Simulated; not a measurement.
## Changed inputs in constrained RPA: CoTe2 (1T sheet)

Aim: hold the target of a cRPA run on CoTe2 (1T sheet) and move one thing at a time.

Program: an electronic-structure code. Level of theory: constrained RPA on PBEsol, plane waves, PAW. Results are calculated unless marked as measured.

**1. The structure**

The cell holds 3 atoms: 1 Co and 2 Te. Its edges and angles: a = 3.597 Å, b = 3.597 Å, c = 30.253 Å, α = 90.0°, β = 90.0°, γ = 120.0°. Vacuum lies along c.

The structure was relaxed with PBEsol. The structure was generated from a model, not taken from a measurement. The runs that relaxed it are not among those shown. The program's search for lower electronic states was switched off, so nothing shows that the state found is the lowest. Spin-orbit coupling is left out unless a step names it. The default PAW set here is soft_2. Its files were made with PBE. The Coulomb interaction is cut off across the vacuum.

**2. Base: Co t2g + anion p, bands v9 to v1, 6×6×1 mesh, medium accuracy**

Constrained RPA screens the interaction with every transition except those inside the target bands, which a later many-body model would treat itself.

input.yaml

```yaml
crystal:
  lattice:
    - [2.54367978, 0.0, -2.54367978]
    - [-2.54367978, 2.54367978, 0.0]
    - [17.46662, 17.46662, 17.46662]
  atoms:
    - { symbol: Co, position: [0.0, 0.0, 0.3177617107] }
    - { symbol: Te, position: [0.3333333333, 0.6666666667, 0.3645594067] }
    - { symbol: Te, position: [0.6666666667, 0.3333333333, 0.2709640147] }
  periodic: [true, true, false]
kpoints:
  mp_grid: { grid: [6, 6, 1] }
hamiltonian:
  xc: pbesol
scf:
  occupations: { method: gaussian, width: 0.08 }
  n_extra_bands: 19
  max_iter: 150
  lower_state_search: "off"
output:
  crpa:
    kmesh: [6, 6, 1]
    target_bands: [v9, v1]
    projections:
      - { species: Co, l: d, shell: 3, orbitals: [dxz, dyz, dxy] }
      - { species: Te, l: p, shell: 5 }
  local_orbitals:
    kmesh: [12, 12, 1]
    orbitals:
      - { species: Co, l: d, shell: 3, orbitals: [dxz, dyz, dxy] }
      - { species: Te, l: p, shell: 5 }
    window: { bands: [v9, v1] }
    seedname: lo
```

Command:

```sh
> dft run input.yaml --threads 8 --pin off --max-ram 14745MiB --backend cpu --events-out ev --progress --plain --runs-dir out
```

Numbers of over 12 decimals in the logs are rounded to 6 here.

What it wrote:

```text
scf.n_extra_bands = 19 over 25 filled bands (N_el = 49.0): the run solves 44 bands
Engine: dft, aarch64-unknown-linux-gnu
Pseudopotentials: kind: paw
Pseudopotential: Co, paw, valence charge 17, recommended cutoff 420 eV (normal), Co.paw
Pseudopotential: Te, paw, valence charge 16, recommended cutoff 420 eV (normal), Te.paw
Functional definition: PBEsol
  exchange = pbesol_x
  correlation = pbesol_c
Crystal: 3 atoms, lattice volume = 339.043 Å³
Basis set: ecut = 420 eV, 6521 PW (Γ)
Bands: 44, of which v1, the nominal top of the filled ones, is band 25 counted from 1 (24 counted from 0)
Symmetry: 12 space group operations
Space group: P-3m1 (ITA 164), of the structure as read, at distance tolerance 7.0e-5 Å
k-points: 7 of 36
Non-local potential: Co, projectors of the file, l = 0: 3, l = 1: 2, l = 2: 3, l = 3: 1
Non-local potential: Te, projectors of the file, l = 0: 2, l = 1: 2, l = 2: 2, l = 3: 2
PAW form: soft (Blöchl's): semilocal exchange-correlation on the pseudo side does not see the compensation charge
PAW frozen core: Co, regenerated for the run's functional, and the local potential with it (the file was generated under x = pbe(κ = 0.804, μ = 0.219515), c = pbe(β = 0.066725))
PAW frozen core: Te, regenerated for the run's functional, and the local potential with it (the file was generated under x = pbe(κ = 0.804, μ = 0.219515), c = pbe(β = 0.066725))
PAW one-centre angular grid: Co, 590 points (default); XC on 64 Gauss nodes
PAW one-centre angular grid: Te, 590 points (default); XC on 64 Gauss nodes
Initial density: superposition of atomic densities (neutral atoms: chi_scale 0, normalization atom), corrected by the library's trained network
Initial wavefunctions: pseudopotential atomic-orbital guess
Functional: x = pbesol(κ = 0.804, μ = 0.123457), c = pbesol(β = 0.046)
SCF iter   1: F=—  HF=-18896.377468 eV  |F-HF|=—  |Δ(HF+E_count)|=         —  Δρ=5.59e-3  dr2=9.51e-2  ethr=1.77e-3  ⟨swp⟩=11.7  Hψ=2142  notcnv=0  defer=53
preconditioner: auto → LDOS  [insulator: Δε(μ)=0.302 eV  Ē_g=11.630 eV  σ=0.080 eV  W_gap=0.74  n_scr=18 (ndim 8)  ℏωp=9.2 eV  f_vac=0.771  D(μ)=2.74/eV (n_scr^D=10)  ε∞_Penn≈1.6  β→1.0]
SCF iter   2: F=—  HF=-18896.365518 eV  |F-HF|=—  |Δ(HF+E_count)|=   1.20e-2  Δρ=3.53e-3  dr2=2.01e-2  ethr=1.94e-4  ⟨swp⟩=3.9  Hψ=679  notcnv=0  defer=95
SCF iter   3: F=—  HF=-18896.368346 eV  |F-HF|=—  |Δ(HF+E_count)|=   2.83e-3  Δρ=1.86e-3  dr2=8.46e-3  ethr=4.10e-5  ⟨swp⟩=3.0  Hψ=463  notcnv=0  defer=95
SCF iter   4: F=—  HF=-18896.368394 eV  |F-HF|=—  |Δ(HF+E_count)|=   4.82e-5  Δρ=3.22e-4  dr2=6.97e-4  ethr=1.73e-5  ⟨swp⟩=3.0  Hψ=346  notcnv=0  defer=95
SCF iter   5: F=—  HF=-18896.368439 eV  |F-HF|=—  |Δ(HF+E_count)|=   4.49e-5  Δρ=1.62e-4  dr2=8.30e-5  ethr=1.42e-6  ⟨swp⟩=3.6  Hψ=419  notcnv=0  defer=95
[...]
cRPA screening: q 28/36 (q-point 15)
cRPA screening: q 30/36 (q-point 16)
cRPA screening: q 34/36 (q-point 17)
cRPA screening: q 36/36 (q-point 22)
SCF converged after 9 iterations
Free energy (F): -18896.368524 eV
Harris-Foulkes:  -18896.368524 eV  (|F-HF|=9.62e-9)
Internal energy: -18896.359545 eV  (E = F + TS)
E sigma→0 (E₀):  -18896.364035 eV
Entropy (-TS):   -0.008978 eV (-2.993 meV/atom)
Fermi energy:    -4.848871 eV
--- Per-component energies (eV) ---
  E_band       = -1594.971085
  E_kinetic    = 820.607545
  E_local      = -124676.255413  (includes V_loc(G=0)·N_el)
  E_nonlocal   = -155.715614
  E_hartree    = 62042.349848
  E_xc         = -405.486666
  E_vxc        = -414.185762  (∫ρ·V_xc dr)
  E_paw        = -10655.717509  (= ΣΔE_a)
  E_vpaw       = -1254.156857  (= ΣTr[D̂ρ^β])
  E_aug_tail   = -0.000340  (compensation charges beyond the density's cutoff)
  E_ewald      = 54132.920554
  E_core_change = 0.938050  (= ΣΔE_core)
  E_smearing   = -0.008978  (= −TS)
  E_closure    = 0.000000  (closes the sum)
  Σ components = -18896.368524   (vs F -18896.368524, Δ=0.00e0)
--- Band table (eV; the first three rows and the last of 7) ---
  k-point 0: bands = [... 21 lower, -5.7088, -5.6960, -3.4796, -3.4796, -1.9120, -1.9120, -0.6418, -0.3196, ... 15 higher]
  k-point 1: bands = [... 21 lower, -5.9189, -5.2558, -4.7733, -4.0457, -3.4549, -2.2162, -0.2045, 0.0554, ... 15 higher]
  k-point 2: bands = [... 21 lower, -6.3055, -5.9733, -5.3095, -5.1246, -3.4392, -2.4805, -0.5120, 0.6075, ... 15 higher]
  k-point 6: bands = [... 21 lower, -7.1620, -5.9724, -5.4090, -5.4090, -3.7936, -3.7936, -0.0024, 1.8988, ... 15 higher]
  the weakly bound empty levels are not read free of the cell's end (no_gap_told)
--- cRPA (band scheme, projected local orbitals): target bands 17..25 (1-based), 9 Wannier function(s), 6×6×1 mesh, 50 bands' worth read of 55 solved, ecut_chi 136.0 eV, v(q+G=0) probe_charge, pair densities all_electron ---
  χ-basis size per q: N_G = 1202..1258
  window electrons = 17.0000, filled by tetrahedron_uncorrected; constrained ε̄⁻¹(q = 0, 0) head = 0.467453; min gauge Gram eig = 0.2173
  Kanamori averages over each shell's own Wannier functions (sites counted from 0, functions from 1):
  Each shell's averages of U are screened by what lies outside the whole window alone: parameters of one model of all the shells.
    Site 0, 3D, 3 of 5 d orbitals (Wannier functions 1, 2, 3; wannier90's mr 2, 3, 5):
      screened: U = 3.1727 eV, U' = 2.0385 eV, J = 0.5612 eV
      screened, to within: U = 7.2e-3 eV, U' = 7.2e-3 eV, J = 1.2e-3 eV
      bare: V = 21.7601 eV, V' = 20.1826 eV, J = 0.7821 eV
    Site 1, 5P, 3 of 3 p orbitals (Wannier functions 4, 5, 6; wannier90's mr 1, 2, 3):
      screened: U = 2.3503 eV, U' = 1.6312 eV, J = 0.2006 eV
      screened, to within: U = 4.6e-3 eV, U' = 4.6e-3 eV, J = 6.0e-4 eV
      bare: V = 9.4353 eV, V' = 7.4264 eV, J = 0.3701 eV
    Site 2, 5P, 3 of 3 p orbitals (Wannier functions 7, 8, 9; wannier90's mr 1, 2, 3):
      screened: U = 2.3503 eV, U' = 1.6312 eV, J = 0.2006 eV
      screened, to within: U = 4.6e-3 eV, U' = 4.6e-3 eV, J = 6.0e-4 eV
      bare: V = 9.4353 eV, V' = 7.4264 eV, J = 0.3701 eV
  Hermiticity witness max|P − P†| over intra, direct and exchange elements: 1.15e-14 eV (screened), 1.10e-16 eV (bare)
  Reality witness max|Im| over intra, direct and exchange elements: 3.57e-12 eV (screened), 9.61e-12 eV (bare)
```

The job ended after 6.8 min (8 threads of Arm Neoverse V2, shared host; peak memory 3.1 GiB).

The column dr2 measures how far the density is from self-consistency, as an energy; F and HF (Harris–Foulkes) agree once it is small.

This step gave:

```
U                                                 : 3.173 eV
U prime (inter-orbital)                           : 2.038 eV
J                                                 : 0.5612 eV
bare V                                            : 21.76 eV
bare J                                            : 0.7821 eV
stated bound on U                                 : 0.007159 eV
U over bare V                                     : 0.1458
electrons in the window                           : 17.00
head of the constrained inverse dielectric matrix : 0.4675
least eigenvalue of the projection's overlap      : 0.2173
target functions                                  : 9
bands in the sums                                 : 50
r.m.s. miss of the model bands                    : 0.004699 eV
width of the target bands                         : 7.388 eV
weight of the projected orbitals in the window    : 0.9428
```

On the Co t2g shell, screening brings the on-site interaction from 21.8 eV down to U = 3.17 eV.

**3. Changed: 3×3×1 mesh**

input.yaml: that of step 2 with these lines changed.

```diff
@@ -21,3 +21,3 @@
   crpa:
-    kmesh: [6, 6, 1]
+    kmesh: [3, 3, 1]
     target_bands: [v9, v1]
@@ -26,8 +26 @@
       - { species: Te, l: p, shell: 5 }
-  local_orbitals:
-    kmesh: [12, 12, 1]
-    orbitals:
-      - { species: Co, l: d, shell: 3, orbitals: [dxz, dyz, dxy] }
-      - { species: Te, l: p, shell: 5 }
-    window: { bands: [v9, v1] }
-    seedname: lo
```

What it wrote:

```text
[...]
Crystal: 3 atoms, lattice volume = 339.043 Å³
Basis set: ecut = 420 eV, 6521 PW (Γ)
Bands: 44, of which v1, the nominal top of the filled ones, is band 25 counted from 1 (24 counted from 0)
[... 1 set-up line as in the run before ...]
[...]
k-points: 7 of 36
[...]
SCF iter   1: F=—  HF=-18896.377468 eV  |F-HF|=—  |Δ(HF+E_count)|=         —  Δρ=5.59e-3  dr2=9.51e-2  ethr=1.77e-3  ⟨swp⟩=11.7  Hψ=2142  notcnv=0  defer=53
[...]
SCF iter   9: F=-18896.368524 eV  HF=-18896.368524 eV  |F-HF|=9.62e-9  |Δ(HF+E_count)|=   1.08e-7  Δρ=1.95e-6  dr2=2.45e-8  ethr=2.04e-10  ⟨swp⟩=6.0  Hψ=945  notcnv=0
SCF 1 converged in 9 iterations: F = -18896.368524 eV  dr2 = 2.45e-8
[...]
NSCF: frozen V_eff on 3 k-points
[...]
cRPA screening: q 1/9
cRPA screening: q 2/9
cRPA screening: q 6/9 (q-point 5)
cRPA screening: q 8/9 (q-point 6)
SCF converged after 9 iterations
[...]
k-point 6: bands = [... 21 lower, -7.1620, -5.9724, -5.4090, -5.4090, -3.7936, -3.7936, -0.0024, 1.8988, ... 15 higher]
  the weakly bound empty levels are not read free of the cell's end (no_gap_told)
[...]
χ-basis size per q: N_G = 1206..1227
[...]
Site 0, 3D, 3 of 5 d orbitals (Wannier functions 1, 2, 3; wannier90's mr 2, 3, 5):
      screened: U = 3.5016 eV, U' = 2.3577 eV, J = 0.5664 eV
      screened, to within: U = 1.1e-2 eV, U' = 1.1e-2 eV, J = 1.6e-3 eV
      bare: V = 21.8031 eV, V' = 20.2259 eV, J = 0.7819 eV
    Site 1, 5P, 3 of 3 p orbitals (Wannier functions 4, 5, 6; wannier90's mr 1, 2, 3):
      screened: U = 2.6034 eV, U' = 1.8855 eV, J = 0.1977 eV
      screened, to within: U = 6.6e-3 eV, U' = 6.6e-3 eV, J = 7.9e-4 eV
      bare: V = 9.5772 eV, V' = 7.5749 eV, J = 0.3597 eV
    Site 2, 5P, 3 of 3 p orbitals (Wannier functions 7, 8, 9; wannier90's mr 1, 2, 3):
      screened: U = 2.6034 eV, U' = 1.8855 eV, J = 0.1977 eV
      screened, to within: U = 6.6e-3 eV, U' = 6.6e-3 eV, J = 7.9e-4 eV
      bare: V = 9.5772 eV, V' = 7.5749 eV, J = 0.3597 eV
[...]
[key lines of the parts left out:]
Free energy (F): -18896.368524 eV
Fermi energy:    -4.848871 eV
```

Run time: 48 s. Hardware: 8 threads; peak memory 2.9 GiB.

This step gave:

```yaml
u: 3.502 eV
u_prime_inter_orbital: 2.358 eV
j: 0.5664 eV
bare_v: 21.80 eV
bare_j: 0.7819 eV
stated_bound_on_u: 0.01042 eV
u_over_bare_v: 0.1606
electrons_in_the_window: 17.00
head_of_the_constrained_inverse_dielectric_matrix: 0.5152
least_eigenvalue_of_the_projection_s_overlap: 0.2173
target_functions: 9
bands_in_the_sums: 50
width_of_the_target_bands: 7.388 eV
weight_of_the_projected_orbitals_in_the_window: 0.9428
```

On the Co t2g shell, screening brings the on-site interaction from 21.8 eV down to U = 3.50 eV.

**4. Changed: sums over states**

input.yaml: that of step 3 with these lines changed.

```diff
@@ -21,3 +21,3 @@
   crpa:
-    kmesh: [3, 3, 1]
+    kmesh: [6, 6, 1]
     target_bands: [v9, v1]
@@ -26 +26,4 @@
       - { species: Te, l: p, shell: 5 }
+    accuracy: sum_over_states
+    n_empty_bands: 100
+    ecut_chi: 70
```

What it wrote:

```text
[...]
Crystal: 3 atoms, lattice volume = 339.043 Å³
Basis set: ecut = 420 eV, 6521 PW (Γ)
Bands: 44, of which v1, the nominal top of the filled ones, is band 25 counted from 1 (24 counted from 0)
[... 1 set-up line as in the run before ...]
[...]
k-points: 7 of 36
[...]
screened: U = 3.6188 eV, U' = 2.2833 eV, J = 0.6607 eV
      bare: V = 21.7601 eV, V' = 20.1826 eV, J = 0.7821 eV
    Site 1, 5P, 3 of 3 p orbitals (Wannier functions 4, 5, 6; wannier90's mr 1, 2, 3):
      screened: U = 2.4333 eV, U' = 1.6255 eV, J = 0.2129 eV
      bare: V = 9.4353 eV, V' = 7.4264 eV, J = 0.3701 eV
    Site 2, 5P, 3 of 3 p orbitals (Wannier functions 7, 8, 9; wannier90's mr 1, 2, 3):
      screened: U = 2.4333 eV, U' = 1.6255 eV, J = 0.2129 eV
      bare: V = 9.4353 eV, V' = 7.4264 eV, J = 0.3701 eV
[...]
[key lines of the parts left out:]
SCF converged after 9 iterations
Free energy (F): -18896.368524 eV
Fermi energy:    -4.848871 eV
```

Wall time 27 s (8 threads); peak memory 1.6 GiB.

This variant gives U = 3.62 eV against 3.17 eV. It is a finite sum over empty states with no bound on its error and stays out of the table below.

**5. Changed: accuracy high**

input.yaml: that of step 4 with these lines changed.

```diff
@@ -26,4 +26,2 @@
       - { species: Te, l: p, shell: 5 }
-    accuracy: sum_over_states
-    n_empty_bands: 100
-    ecut_chi: 70
+    accuracy: high
```

What it wrote:

```text
[...]
Crystal: 3 atoms, lattice volume = 339.043 Å³
Basis set: ecut = 420 eV, 6521 PW (Γ)
Bands: 44, of which v1, the nominal top of the filled ones, is band 25 counted from 1 (24 counted from 0)
[... 1 set-up line as in the run before ...]
[...]
k-points: 7 of 36
[...]
screened: U = 2.3511 eV, U' = 1.6313 eV, J = 0.2008 eV
      screened, to within: U = 2.9e-4 eV, U' = 2.9e-4 eV, J = 3.2e-5 eV
      bare: V = 9.4353 eV, V' = 7.4264 eV, J = 0.3701 eV
    Site 2, 5P, 3 of 3 p orbitals (Wannier functions 7, 8, 9; wannier90's mr 1, 2, 3):
      screened: U = 2.3511 eV, U' = 1.6313 eV, J = 0.2008 eV
      screened, to within: U = 2.9e-4 eV, U' = 2.9e-4 eV, J = 3.2e-5 eV
      bare: V = 9.4353 eV, V' = 7.4264 eV, J = 0.3701 eV
[...]
[key lines of the parts left out:]
SCF converged after 9 iterations
Free energy (F): -18896.368524 eV
Fermi energy:    -4.848871 eV
```

Elapsed: 10 min, on 8 threads; peak memory 3.3 GiB.

Numbers from this step:

| Item | Value |
| --- | --- |
| U | 3.174 eV |
| U prime (inter-orbital) | 2.039 eV |
| J | 0.5613 eV |
| bare V | 21.76 eV |
| bare J | 0.7821 eV |
| stated bound on U | 3.96e-4 eV |
| U over bare V | 0.1459 |
| electrons in the window | 17.00 |
| head of the constrained inverse dielectric matrix | 0.4675 |
| least eigenvalue of the projection's overlap | 0.2173 |
| target functions | 9 |
| bands in the sums | 50 |
| width of the target bands | 7.388 eV |
| weight of the projected orbitals in the window | 0.9428 |

On the Co t2g shell, screening brings the on-site interaction from 21.8 eV down to U = 3.17 eV.

**6. Changed: spin-orbit coupling, which the program doesn't serve**

This step: constrained RPA on PBEsol with spin-orbit coupling, plane waves, PAW.

input.yaml: that of step 5 with these lines changed.

```diff
@@ -19,2 +19,5 @@
   lower_state_search: "off"
+magnetization:
+  noncollinear: true
+  spin_orbit: true
 output:
@@ -26,2 +29 @@
       - { species: Te, l: p, shell: 5 }
-    accuracy: high
```

What it wrote:

```text
Error: output.crpa with magnetization.noncollinear: true — the cRPA pipeline runs scalar-band solve channels only (unpolarised or collinear) — spinor oscillator elements are not implemented; use a collinear or unpolarised deck, or drop the output.crpa: request
```

Elapsed: 0.02 s, on 8 threads; peak memory 0.034 GiB.

The program refused the input before any cycle.

The program's message: “Error: output.crpa with magnetization.noncollinear: true — the cRPA pipeline runs scalar-band solve channels only (unpolarised or collinear) — spinor oscillator elements are not implemented; use a col …”

The fault put into this input: spin-orbit coupling, which the program doesn't serve.

**7. Side by side**

Times are wall times on 8 threads of Arm Neoverse V2, shared host, good to a factor of about two.

```
          run  bare V (eV)  U (eV)  J (eV)  bound on U (eV)  width (eV)     time
target window        21.76   3.173   0.561           0.0072        7.39  6.8 min
   3×3×1 mesh        21.80   3.502   0.566           0.0104        7.39     48 s
accuracy high        21.76   3.174   0.561           0.0004        7.39   10 min
```

**8. Outcome**

```
target window : U 3.17 eV, J 0.56 eV
3×3×1 mesh    : U 3.50 eV, J 0.57 eV
accuracy high : U 3.17 eV, J 0.56 eV
```

In words: 3×3×1 mesh moves U by +0.33 eV at 0.12 times the time. Accuracy high moves U by +0.001 eV (within the solver's bounds, for the mean over orbitals). The printed bound covers the solver alone, not the mesh, and no denser mesh than the base was run. The parent state is non-magnetic and the interaction static (zero frequency); U depends on the window and the orbitals, so it belongs to this model alone. A window that holds the anion p bands defines a model with explicit ligands; its U belongs to that model and is not the U of DFT+U.

[Paths, hosts, dates, memory and timing lines, banners, echoed tables and standing remarks are left out of the program output.]

[Logs are printed without paths, hosts, clocks, repeated set-up lines and the standing remarks that a program may print on its own settings, such as how far it seeks lower states.]

[Runs of the session that timed out or met a known fault of the program may be left out.]

[Hosts, paths, dates, database ids (printed as entryN), source tags and the programs' standing remarks are cut or masked in the printed files.]
